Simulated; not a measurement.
# λ, α²F and ρ(T) of Ba (Im-3m), part 2 of 3

Question: is the lattice of Ba (Im-3m) stable, and if so, what are its coupling constant and resistivity?

DFT PBE, scalar-relativistic, plane waves, PAW.

So far. Step 3 (Phonons: q 1×1×1, k 5×5×5): With one atom in the cell, the zone centre holds the three translations alone and tests nothing. Step 4 (Resistivity: q 1×1×1, k 5×5×5, scattering 8×8×8): On so coarse a q mesh the interpolation leaves a mode at zero frequency, and the run stops; a finer q mesh removes it. The relaxed cell has a = 5.013 Å (conventional setting).

## Step 5: Coupling and resistivity: q 2×2×2, k 6×6×6, scattering 12×12×12

The next rung changes the q mesh, which sets the reach of the force constants and couplings; the k mesh of the density and its response; the scattering mesh, which samples the Fermi surface.

Contents of input.yaml:

```yaml
crystal:
  lattice:
    - [-2.5065, 2.5065, 2.5065]
    - [2.5065, -2.5065, 2.5065]
    - [2.5065, 2.5065, -2.5065]
  atoms:
    - { symbol: Ba, position: [0.0, 0.0, 0.0] }
kpoints:
  mp_grid: { grid: [6, 6, 6] }
hamiltonian:
  xc: pbe
scf:
  occupations: { method: methfessel_paxton, width: 0.2 }
output:
  eigenvalues: true
phonons:
  method: dfpt
  qmesh: [2, 2, 2]
  temperatures: { t_max: 1000, t_step: 50 }
  qpath:
    path:
      - [[0.0, 0.0, 0.0], [0.5, -0.5, 0.5], [0.0, 0.0, 0.5], [0.0, 0.0, 0.0], [0.25, 0.25, 0.25], [0.5, -0.5, 0.5]]
      - [[0.25, 0.25, 0.25], [0.0, 0.0, 0.5]]
    npoints: 10
  electrical_resistivity:
    mesh: [12, 12, 12]
    temperatures: [20.0, 50.0, 80.0, 100.0, 150.0, 200.0, 273.0, 300.0, 400.0, 500.0, 600.0, 800.0]
  superconductivity: { mesh: [12, 12, 12] }
```

On the command line:

```bash
> dft run input.yaml --threads 4 --pin off --max-ram 10240MiB --backend cpu --events-out ev --progress --plain --runs-dir out
```

Numbers of over 12 decimals in the logs are rounded to 6 here.

The log of the run:

```text
[...]
Crystal: 1 atoms, lattice volume = 62.989 Å³
Basis set: ecut = 420 eV, 1253 PW (Γ), exchange–correlation on 60×60×60 points (8 copies of the dense FFT grid, shifted against one another)
Bands: 9, of which v1, the nominal top of the filled ones, is band 5 counted from 1 (4 counted from 0)
Symmetry: 48 space group operations
k-points: 16 of 216
[...]
SCF iter   1: F=—  HF=-5949.532442 eV  |F-HF|=—  |Δ(HF+E_count)|=         —  Δρ=1.08e-3  dr2=1.21e-3  ethr=1.77e-3  ⟨swp⟩=6.9  Hψ=1305  notcnv=0
[...]
SCF iter   8: F=-5949.532428 eV  HF=-5949.532428 eV  |F-HF|=6.37e-12  |Δ(HF+E_count)|=  1.46e-10  S|Δr|=    0.00e0  Δρ=1.14e-7  dr2=4.78e-12  ethr=1.00e-12  ⟨swp⟩=6.0  Hψ=627  notcnv=0
SCF 1 converged in 8 iterations: F = -5949.532428 eV  dr2 = 4.78e-12
[...]
NSCF: frozen V_eff on 16 k-points
[...]
DFPT response loops at q = (0, 0, 0) (fractional): preconditioner auto → Kerker (q_TF=auto, 2.008 Å⁻¹) (partly filled bands, converged f_vac=0.000); β = 1.00, the filter's whole step (`scf.mixing.beta` (0.50) is not read by the response loops under this deck's `scf.mixing.preconditioner`; to damp them name `kerker` or `kerker_dos`, under which they read `scf.mixing.beta`, and type it under 1.00, their step now; both keys bind the ground state too); Broyden in place of MSR1
[...]
SCF iter   1: F=—  HF=-5949.532442 eV  |F-HF|=—  |Δ(HF+E_count)|=         —  Δρ=1.08e-3  dr2=1.21e-3  ethr=1.77e-3  ⟨swp⟩=6.9  Hψ=1305  notcnv=0
[...]
SCF iter   8: F=-5949.532428 eV  HF=-5949.532428 eV  |F-HF|=6.37e-12  |Δ(HF+E_count)|=  1.46e-10  S|Δr|=    0.00e0  Δρ=1.15e-7  dr2=4.79e-12  ethr=1.00e-12  ⟨swp⟩=2.9  Hψ=359  notcnv=0
SCF 2 converged in 8 iterations: F = -5949.532428 eV  dr2 = 4.79e-12
[...]
SCF converged after 8 iterations
[...]
Free energy (F): -5949.532428 eV
[...]
Internal energy: -5949.527686 eV  (E = F + TS)
E sigma→0 (E₀):  -5949.531242 eV
Entropy (-TS):   -0.004741 eV (-4.741 meV/atom)
Fermi energy:    5.858134 eV
[...]
--- Band table (eV; the first three rows and the last of 16) ---
[...]
--- Phonons (Γ-DFPT): 1 representative perturbation + reference (Σ response iterations 4) ---
  ASR residual: 5.047e-5 → 0.000e0 eV/Å²; symmetrization residual: 1.895e-14 eV/Å²
  ASR residual per site (eV/Å²): 5.05e-5
  Γ frequencies (cm⁻¹): 0.00 0.00 0.00
--- Phonons (arbitrary-q DFPT): 3 irreducible q on the 2×2×2 mesh ---
[...]
q = [0.0000, 0.0000, -0.5000] (star 6, 2 solved perturbations in 114 linear systems a pass and spin channel, the states on 68 of 216 k-point pairs; hermiticity 1.14e-13, symmetrization 5.20e-14): 19.79 49.18 75.22
  q = [-0.5000, -0.5000, -0.5000] (star 1, 1 solved perturbation on 30 of 216 k-point pairs; hermiticity 1.39e-14, symmetrization 3.92e-13): 73.93 73.93 73.93
[...]
interpolated dispersion: 62 rows × 3 modes
[...]
zero-point energy: 0.009312 eV/cell   skipped modes (ω ≤ 0): 3   left out of the sums: 1.71e-4 of the cell's modes: C_V's classical limit lies that fraction below 3 k_B per atom; for a crystal, a wire or a layer, F and S can be off by more, and a phonons.interpolated_qmesh denser along its periods is the remedy for the sampling
--- Electrical resistivity: potentials and phonons of a 2×2×2 supercell ---
  scattering by harmonic phonons alone, with no dipole-dipole term; scattering by other electrons, impurities, surfaces and spin disorder is left out, and so is spin–orbit coupling
  the resistivity is that of a variational response, whose dependence on the energy is improved iteratively
  at the Fermi level of each mesh (of a tensor a third of its trace):
           mesh   spin    states/(eV spin)  plasma energy (eV)         λ      λ_tr    ħω_log (meV)
       12×12×12                     0.5747              2.7637    0.2486    0.2322           4.472
          6×6×6                     0.5935              2.6812    0.2969    0.2813           4.229
          3×3×3                     1.1367              2.1688    0.5570    0.6179           5.025
  resistivity on the deck's mesh, µΩ·cm:
     T (K)       trace/3  mesh converged            xx            yy            zz    lowest order   relaxation time
     20.00     9.0389e-1              no     9.0389e-1     9.0389e-1     9.0389e-1        1.2525e0         9.4535e-1
     50.00      4.5725e0              no      4.5725e0      4.5725e0      4.5725e0        5.3578e0          4.5457e0
     80.00      8.0688e0              no      8.0688e0      8.0688e0      8.0688e0        9.3057e0          7.9826e0
    100.00      1.0326e1              no      1.0326e1      1.0326e1      1.0326e1        1.1877e1          1.0206e1
    150.00      1.5900e1              no      1.5900e1      1.5900e1      1.5900e1        1.8254e1          1.5705e1
    200.00      2.1488e1              no      2.1488e1      2.1488e1      2.1488e1        2.4669e1          2.1223e1
    273.00      2.9787e1              no      2.9787e1      2.9787e1      2.9787e1        3.4244e1          2.9419e1
    300.00      3.2912e1              no      3.2912e1      3.2912e1      3.2912e1        3.7871e1          3.2506e1
    400.00      4.4773e1              no      4.4773e1      4.4773e1      4.4773e1        5.1758e1          4.4213e1
    500.00      5.7076e1              no      5.7076e1      5.7076e1      5.7076e1        6.6353e1          5.6326e1
    600.00      6.9768e1              no      6.9768e1      6.9768e1      6.9768e1        8.1572e1          6.8778e1
    800.00      9.6004e1              no      9.6004e1      9.6004e1      9.6004e1        1.1385e2          9.4341e1
  mean free path at 20 K (of a tensor a third of its trace): 448 nm by what each carries, 289 by the Fermi surface alone
  Hall coefficient in a weak field at 20 K (a third of the trace): 1.950e-9 m³/C (how far it moves between the two finest meshes is not known); by each state's relaxation time: 2.152e-9 m³/C; by a constant relaxation time: 9.711e-10 m³/C
[...]
the resistivity times a path that all electrons share, by the Fermi surface of the deck's mesh alone (a third of the trace): 2.614e-15 Ω·m²
  not converged in the mesh (λ; λ_tr; the resistivity at 20 K by 24.58 %; the resistivity at 50 K by 17.25 %; the resistivity at 80 K by 16.86 %; the resistivity at 100 K by 16.74 %; the resistivity at 150 K by 16.06 %; the resistivity at 200 K by 15.32 %; the resistivity at 273 K by 14.48 %; the resistivity at 300 K by 14.24 %; the resistivity at 400 K by 13.58 %; the resistivity at 500 K by 13.16 %; the resistivity [...]
  vibrations of 8 cells: unjudged by the run; compare a larger repeat
  the changes of the potential over all sites missed a rigid shift's by 0.00 % (the site terms' by 0.12 %)
  between the force constants' wavevectors the phonons are obtained by Fourier interpolation alone: along a vector of fewer than three repeats the shortest translation of the supercell is 8.683 Å, and under 10.853 Å the phonon self-energy is left out by default: enlarge phonons.supercell (under dfpt, phonons.qmesh)
--- Superconductivity: potentials and phonons of a 2×2×2 supercell ---
           mesh         λ    ħω_log (meV)  μ* declared at (meV)
       12×12×12    0.2486           4.472                5.361
          6×6×6    0.2969           4.229                5.179
          3×3×3    0.5570           5.025                6.083
  λ by the species' shares of the modes' patterns: Ba 0.2486
  with the Fermi level up to 9.3 meV (the hardest mode) off, states and modes as they are: density of states 0.5667 to 0.5831 /eV of one spin and cell, λ 0.2465 to 0.2515
  transition temperature on the deck's mesh (K), isotropic and anisotropic, restricted to the Fermi surface (FSR) and over the full bandwidth (FBW), and the last with the density of states resolved in a narrower window:
        μ*   McMillan   Allen–Dynes      iso. FSR      iso. FBW    aniso. FSR    aniso. FBW  narrow window
      0.08      0.011         0.011    none_found    none_found    none_found    none_found     none_found
      0.10      0.003         0.003    none_found    none_found    none_found    none_found     none_found
      0.12      0.000         0.000    none_found    none_found    none_found    none_found     none_found
      0.13      0.000         0.000    none_found    none_found    none_found    none_found     none_found
      0.14      0.000         0.000    none_found    none_found    none_found    none_found     none_found
      0.16      0.000         0.000    none_found    none_found    none_found    none_found     none_found
      0.20      0.000         0.000    none_found    none_found    none_found    none_found     none_found
  none_found: no transition down to 0.1 K
  isotope coefficients −∂ln Tc/∂ln M under μ* = 0.13, the force constants as they are, of the isotropic transitions restricted to the Fermi surface and over the full bandwidth: Ba - and -
  not converged in the mesh (λ): between neighbouring meshes, the two finest first, λ moves by 19.40 % and 87.62 % and the anisotropic transition temperature over the full bandwidth at μ* = 0.13 by nothing (neither mesh has one) and (not known); converged means that the two finest part by at most 2.00 % and 5.00 %
  vibrations of 8 cells: unjudged by the run; compare a larger repeat
[...]
```

Run time: 13 s. Hardware: 4 threads of Intel Xeon 6975P-C (Granite Rapids), shared host; peak memory 0.64 GiB.

This step gave:

```yaml
zero_point_energy: 0.009312 eV/cell
share_of_imaginary_modes_in_the_plain_interpolation_between_solved_wavevectors: 0
highest_frequency_solved_or_plainly_interpolated: 75.22 cm⁻¹
debye_temperature_second_moment: 98 K
resistivity_at_300_k: 32.91 μΩ cm
coupling_constant_lambda: 0.2486
density_of_states_at_the_fermi_level: 0.5747 states/eV a spin and cell
log_mean_phonon_energy_omega_log: 4.472 meV
transport_coupling_constant_lambda_tr: 0.2322, 0.2322, 0.2322 (xx, yy, zz)
drude_plasma_energy: 2.764, 2.764, 2.764 eV (xx, yy, zz)
resistivity_times_mean_free_path: 26.14, 26.14, 26.14 × 10⁻¹⁶ Ω m² (xx, yy, zz)
second_moment_phonon_energy_omega: 5.361 meV
coupling_lambda_by_branch: 0.149, 0.0512, 0.0483 (branches by rank of frequency)
```

Phonon-limited, linearised Boltzmann equation on a 12x12x12 mesh. The resistivity, along x by temperature:

| temperature (K) | resistivity, along x (μΩ cm) |
| --- | --- |
| 20 | 0.904 |
| 50 | 4.57 |
| 80 | 8.07 |
| 100 | 10.3 |
| 150 | 15.9 |
| 200 | 21.5 |
| 273 | 29.8 |
| 300 | 32.9 |
| 400 | 44.8 |
| 500 | 57.1 |
| 600 | 69.8 |
| 800 | 96 |

By its own test the run is not converged in the mesh. λ = 0.249 and 32.9 μΩ cm at 300 K. The run's own test puts 14 % between its two finest meshes on the component of the resistivity at 300 K that moves most, so it is not converged. By the run's own test λ moves by 19 % between its two finest scattering meshes.

## Step 6: Resistivity: q 3×3×3, k 9×9×9, scattering 12×12×12

The next rung changes the q mesh, which sets the reach of the force constants and couplings; the k mesh of the density and its response; the phonon self-energy between the q points, now taken in.

input.yaml, as its differences from that of step 5:

```diff
@@ -8,3 +8,3 @@
 kpoints:
-  mp_grid: { grid: [6, 6, 6] }
+  mp_grid: { grid: [9, 9, 9] }
 hamiltonian:
@@ -17,3 +17,3 @@
   method: dfpt
-  qmesh: [2, 2, 2]
+  qmesh: [3, 3, 3]
   temperatures: { t_max: 1000, t_step: 50 }
```

The log of the run:

```text
[...]
Crystal: 1 atoms, lattice volume = 62.989 Å³
Basis set: ecut = 420 eV, 1253 PW (Γ), exchange–correlation on 60×60×60 points (8 copies of the dense FFT grid, shifted against one another)
Bands: 9, of which v1, the nominal top of the filled ones, is band 5 counted from 1 (4 counted from 0)
Symmetry: 48 space group operations
k-points: 35 of 729
[...]
0.14      0.000         0.000    none_found    none_found    none_found    none_found     none_found
      0.16      0.000         0.000    none_found    none_found    none_found    none_found     none_found
      0.20          -             -    none_found    none_found    none_found    none_found     none_found
  none_found: no transition down to 0.1 K
[...]
vibrations of 27 cells: unjudged by the run; compare a larger repeat
[...]
[key lines of the parts left out:]
SCF converged after 8 iterations
Free energy (F): -5949.539274 eV
Fermi energy:    5.833748 eV
```

Wall time 56 s (4 threads); peak memory 4 GiB; 3.5 min of CPU time.

This step gave:

```
zero point energy                                 : 0.009380 eV/cell
highest frequency, solved or plainly interpolated : 75 cm⁻¹
resistivity at 300 K                              : 29.09 μΩ cm
coupling constant λ                               : 0.2142
density of states at the Fermi level              : 0.5743 states/eV a spin and cell
log mean phonon energy ħω_log                     : 4.873 meV
transport coupling constant λ_tr                  : 0.2041, 0.2041, 0.2041 (xx, yy, zz)
Drude plasma energy                               : 2.761, 2.761, 2.761 eV (xx, yy, zz)
resistivity times mean free path                  : 26.17, 26.17, 26.17 × 10⁻¹⁶ Ω m² (xx, yy, zz)
second-moment phonon energy ħω₂                   : 5.591 meV
coupling λ by branch                              : 0.13, 0.047, 0.0372 (branches by rank of frequency)
```

By its own test the run is not converged in the mesh. λ = 0.214 and 29.1 μΩ cm at 300 K, against 0.249 and 32.9 in the run with q 2×2×2, k 6×6×6, scattering 12×12×12 (-13.8 % and -11.6 %). The run's own test puts 12 % between its two finest meshes on the component of the resistivity at 300 K that moves most, more than that change; on the next coarser mesh the mean ρ changes by -13.4 % between the two runs, against -11.6 % on the finest. By the run's own test λ moves by 18 % between its two finest scattering meshes.

(Continued in part 3 of 3.)

[Logs are printed without paths, hosts, clocks, repeated set-up lines and the standing remarks that a program may print on its own settings, such as how far it seeks lower states.]

[Hosts, paths, dates, database ids (printed as entryN), source tags and the programs' standing remarks are cut or masked in the printed files.]
